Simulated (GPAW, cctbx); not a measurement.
## CaNbCdF: deformation density and structure factors from DFT

Aim: compute the bonding part of the density of CaNbCdF, find which reflections carry it, and see how it biases an ordinary refinement.

The start was made by putting kin elements into a known structure type; the compound need not exist, or be stable, in this form. All numbers below are calculated.

## Step 1: Find the equilibrium geometry

The density hangs on the geometry, so cell and atoms are relaxed first, with the symmetry held. The cutoff is set higher than for the density because stress converges slowly with plane waves.

Settings: GPAW 26.7.0, PBE, 900 eV, 5×5×2 k-points (along the axes of the calculation cell), Fermi–Dirac width 0.1 eV, BFGS to 0.03 eV/Å.

```text
cell
1.0
     4.221000000    0.000000000    0.000000000
     0.000000000    4.221000000    0.000000000
     0.000000000    0.000000000    8.842000000
Cd Nb Ca F
2 2 2 2
Direct
0.000000000 0.000000000 0.000000000
0.500000000 0.500000000 0.000000000
0.000000000 0.500000000 0.182300000
0.500000000 0.000000000 0.817700000
0.000000000 0.500000000 0.639700000
0.500000000 0.000000000 0.360300000
0.000000000 0.000000000 0.500000000
0.500000000 0.500000000 0.500000000
```

```console
$ OMP_NUM_THREADS=1 mpirun -n 4 gpaw python run.py > gpaw.log
```

```text
BFGS:    0      -33.508371        1.296318
BFGS:    1      -33.600299        1.178659
BFGS:    2      -33.942639        0.603924
BFGS:    3      -33.956715        0.533587
...
BFGS:   27      -35.521848        0.049057
BFGS:   28      -35.522627        0.051240
BFGS:   29      -35.522747        0.011331
cell  3.7509 3.7509 12.4571  90.00 90.00 90.00
volume 175.261 A^3, largest force 0.008 eV/A, largest stress 0.04 GPa
```

The cell moved far, while the k-mesh and basis were chosen for the start, so the final shape may be somewhat biased.

After 29 steps the volume has changed by +11.3 % and the energy by -2.014 eV; the largest stress left is 0.04 GPa. It took 22 min on 4 cores of Arm Neoverse V1 (shared host), peak memory 2.2 GiB.

Relaxed structure: P4/nmm (no. 129, origin choice 1), a = 3.7509 Å, b = 3.7509 Å, c = 12.4571 Å, α = 90.00°, β = 90.00°, γ = 90.00°.

```
atom  mult.  x    y       z
 Cd1      2  0    0       0
 Nb1      2  0  1/2  0.1875
 Ca1      2  0  1/2  0.6107
  F1      2  0    0     1/2
```

## Step 2: The all-electron density

X-rays see the whole electron density, so the PAW density is rebuilt with its core regions. Subtracting spherical free atoms from the same code cancels the cores and leaves the deformation density Δρ, the part due to bonding.

Settings: PBE, 550 eV, 6×6×2 k-points (along the axes of the calculation cell), Fermi–Dirac width 0.1 eV; primitive cell of 8 atoms.

```console
$ OMP_NUM_THREADS=1 mpirun -n 4 gpaw python run.py > gpaw.log
```

```text
|iter:   1|       0s |  -38.723162 | +0.15 |       |
|iter:   2|       3s |  -36.979197 | -0.81 | -1.08 |
|iter:   3|       6s |  -35.556022 | -1.03 | -1.17 |
...
|iter:  10|      28s |  -35.136925c| -6.37 | -3.94 |
|iter:  11|      31s |  -35.136925c| -7.28 | -4.50c|
|iter:  12|      33s |  -35.136925c| -7.53c| -4.99c|
```

```text
grid (42, 42, 140)  electrons 236.000  moved by bonding 1.998 e
deformation density beyond 0.5 A of the nuclei: max 0.166, min -0.208 e/A^3
atom        x       y       z   Voronoi charge  moment
Cd1    0.0000  0.0000  0.0000     -0.004       0.00
Cd2    0.5000  0.5000  0.0000     -0.004       0.00
Nb3    0.0000  0.5000  0.1875      0.010       0.00
Nb4    0.5000  0.0000  0.8125      0.010       0.00
Ca5    0.0000  0.5000  0.6107      0.080       0.00
Ca6    0.5000  0.0000  0.3893      0.080       0.00
F 7    0.0000  0.0000  0.5000     -0.086       0.00
F 8    0.5000  0.5000  0.5000     -0.086       0.00
mean inner potential of superposed free atoms 16.796 V
total magnetic moment 0.000 muB
```

Deformation density in a plane through the shortest contact of the Ca atom at the origin, in 0.01 e/Å³ (clipped at ±99); x from -1.6 to 3.9 Å, y from 2.4 down to -2.4 Å:

```text
  5  16   .   .  11   2  -2  -3  -2  -1   0   0   1   2   2   3
  5  14   .   .  13   1  -3  -3  -3  -2  -2  -1  -1   0   1   2
  1   4  13  15   4  -2  -3  -4  -3  -3  -3  -2  -2  -1   0   1
 -1  -1   2   3   0  -2  -3  -4  -4  -3  -2  -1  -2  -3  -2  -1
 -1  -2  -2   0   1   0  -3  -4  -2   1   3   4   4  -2  -2  -2
 -1  -2  -1   4   .   1   3  -2   2   8   6   .  13   2  -2  -2
  0  -1   1   5   .   .   4   0   4  16   .   .   7   3  -2  -3
  1   0   0   3   .   3   3  -1   2   9   5   .  14   2  -3  -3
  1   0  -1  -1   1   2  -1  -2  -2   3   5   7   4  -2  -4  -4
  1   1   0  -1   0   0  -1  -2  -3  -1  -1   0   0  -2  -3  -4
  1   1   1   1   1   1   1   0  -2  -2  -2   1   4   4   0  -3
  1   1   1   1   2   2   2   2   0  -1   0   5   .   .   4   0
  1   1   1   2   3   3   3   2   1   0   0   6   .   .   3   0
```

Atoms in or within 0.15 Å of the plane: Ca (3.0, -2.2), Ca (0.0, 0.0), F (2.3, 0.0), F (-0.7, 2.2) Å. Dots mark points within about 0.45 Å of a nucleus; large values next to them are atomic features.

F gains most (-0.09 e) and Ca loses most (+0.08 e), as electronegativity suggests. Such charges fall far short of formal ones, since overlapping free atoms already put density on their neighbours. Along the shortest contact from the Ca atom at the map's origin, Ca–F at 2.33 Å, Δρ is +0.01 e/Å³ at the midpoint and highest, +0.15, 1.72 Å from Ca (points within 0.5 Å of a nucleus left out): little sits at the middle, as in a polar contact, whose build-up shifts to the more electronegative atom. At the midpoints of other shortest contacts it is +0.02 (Cd–Cd, 2.65 Å), -0.02 (F–F, 2.65 Å) and +0.04 (Cd–Nb, 3.00 Å) e/Å³. Point values carry grid noise of about 0.01 e/Å³. The run needed 12 iterations, 45 s.

## Step 3: From the density to structure factors

The Fourier components of Δρ, added to those of the free atoms, give the static X-ray structure factors; the Mott–Bethe relation turns them into the Fourier components V of the potential that fast electrons feel.

```text
static structure factors of the conventional cell: F in electrons, V (Mott-Bethe) in volts
   h  k  l      d  |F| table  |F| free   |F| DFT   change   |V| free  |V| DFT  change %
   0  0  1 12.4571    78.133    78.125    78.018   -0.106     2.215    2.646     19.5
   0  0  2  6.2285    60.505    60.622    60.702    0.080     2.609    2.528     -3.1
   0  0  3  4.1524    20.212    20.433    20.093   -0.340     0.680    0.833     22.6
   1  0  1  3.5916    44.982    44.921    44.479   -0.442     1.758    1.907      8.5
   1  0  2  3.2132    79.532    79.546    79.513   -0.033     4.805    4.814      0.2
   0  0  4  3.1143    68.494    68.365    68.630    0.265     2.076    2.009     -3.2
   1  0  3  2.7834    51.376    51.372    51.253   -0.119     2.999    3.024      0.8
   1  1  0  2.6523     1.942     2.075     1.446   -0.629     1.090    1.206     10.6
   1  1  1  2.5941    62.330    62.360    61.874   -0.486     2.635    2.720      3.2
   0  0  5  2.4914   150.978   150.939   149.542   -1.397     6.589    6.815      3.4
   1  1  2  2.4403   130.776   130.557   130.487   -0.070     5.334    5.345      0.2
   1  0  4  2.3961    53.822    53.772    53.171   -0.601     2.120    2.211      4.3
   1  1  3  2.2352   106.555   106.476   105.556   -0.920     3.604    3.724      3.3
   0  0  6  2.0762   114.399   114.159   113.910   -0.249     4.200    4.228      0.7
```

The largest X-ray change is -1.40 e on 005, 0.9 % of |F|. For electrons V goes as (Z − F)/g², so a change of F counts against Z − F, which is small at low angle and wherever the atoms' terms cancel: |V| of 003 moves by +22.6 % (0.68 to 0.83 V) against -1.7 % in |F|. The last three rows still change by up to 0.92 e; the table stops while the angles are still low. The tabulated Hartree–Fock atoms differ from the free DFT atoms by up to 0.24 e, so the choice of reference atom matters too.

## Step 4: How cheap can the run be?

Cutoff and k-mesh: one is changed at a time, to find what the result needs.

```csv
run,ΔF 005 (e),ΔF 110 (e),ΔF 104 (e),q(F) (e),moved (e),time
550 eV 6×6×2,-1.397,-0.629,-0.601,-0.086,1.998,45 s
250 eV 6×6×2,-1.207,-0.432,-0.601,-0.065,2.766,17 s
350 eV 6×6×2,-1.382,-0.601,-0.601,-0.086,2.086,26 s
750 eV 6×6×2,-1.399,-0.630,-0.601,-0.084,2.000,62 s
550 eV 2×2×1,-1.333,-0.493,-0.644,-0.092,2.015,14 s
550 eV 3×3×1,-1.434,-0.607,-0.631,-0.086,2.013,15 s
```

Within 0.03 e of the base on all three: 350 eV 6×6×2 and 750 eV 6×6×2; the cheapest takes 0.59 of the base's time. The largest error, 0.197 e, comes with 250 eV 6×6×2. The moved charge is off by up to 38 % among these runs. Times are from shared hosts.

## Step 5: Refining ordinary atoms against data with bonding

Routine crystallography fits spherical atoms. To see the bias, intensities are simulated from tabulated atoms plus the DFT change ΔF, so that bonding alone can misfit (11310 reflections of the full sphere, merged to the counts below, to 0.4 Å, 0.5 % proportional noise plus counting noise, assumed isotropic U as listed, Δρ smeared by the mean U) and refined with cctbx over different ranges.

| range | data | R1 | GooF | U Cd1 (true 0.0041) | U Nb1 (true 0.0044) | U Ca1 (true 0.0056) | U F1 (true 0.0071) | largest shift (Å) | Δρ max, min (e/Å³) |
| --- | --- | --- | --- | --- | --- | --- | --- | --- | --- |
| all data | 924 | 0.0040 | 1.05 | 0.0041 | 0.0044 | 0.0056 | 0.0070 | 0.0001 | 0.39, -0.34 |
| low resolution, d > 0.84 | 127 | 0.0034 | 1.48 | 0.0040 | 0.0044 | 0.0056 | 0.0067 | 0.0004 | 0.15, -0.15 |
| high order, d < 0.75 | 759 | 0.0043 | 0.97 | 0.0041 | 0.0044 | 0.0056 | 0.0071 | 0.0001 | 0.39, -0.31 |
| occupancies free, d > 0.7 | 205 | 0.0031 | 1.22 | 0.0041 | 0.0043 | 0.0057 | 0.0081 | 0.0002 | 0.16, -0.16 |

With all data GooF is 1.05, diluted by the many high-angle data; the misfit shows at low resolution; the top residual peak lies 1.88 Å from Cd and 1.88 Å from Cd. No U is off by more than 3 s.u. at low resolution. With Cd1 held at 1 and the scale free, the other occupancies refine to Nb1 0.999(0.001), Ca1 1.002(0.002) and F1 1.028(0.005), on sites that are all full: they absorb part of the misfit, and only ratios to the fixed site mean anything.

## Step 6: Answer

Bonding moves 2.00 e in the primitive cell of CaNbCdF and changes the structure factors of the conventional cell in the table above by at most 1.40 e (005, 0.9 %), and among reflections above 2 % of the strongest by up to 1.7 % (003). The shortest bond, Ca–F, has Δρ = +0.01 e/Å³ at its midpoint, low for a shared bond; with the charge transfer this is a polar contact. Within 0.03 e of the base on all three: 350 eV 6×6×2 and 750 eV 6×6×2; the cheapest takes 0.59 of the base's time. The largest error, 0.197 e, comes with 250 eV 6×6×2. The moved charge is off by up to 38 % among these runs. With all data GooF is 1.05, diluted by the many high-angle data. Limits: static density, frozen cores, no spin–orbit coupling.

[Outputs are excerpts: Python notices, other lines and further rows are left out; steps that failed or that the build refused (PBEsol, TPSS) are not shown.]

[Logs are printed without paths, hosts, clocks, repeated set-up lines and the standing remarks that a program may print on its own settings, such as how far it seeks lower states.]
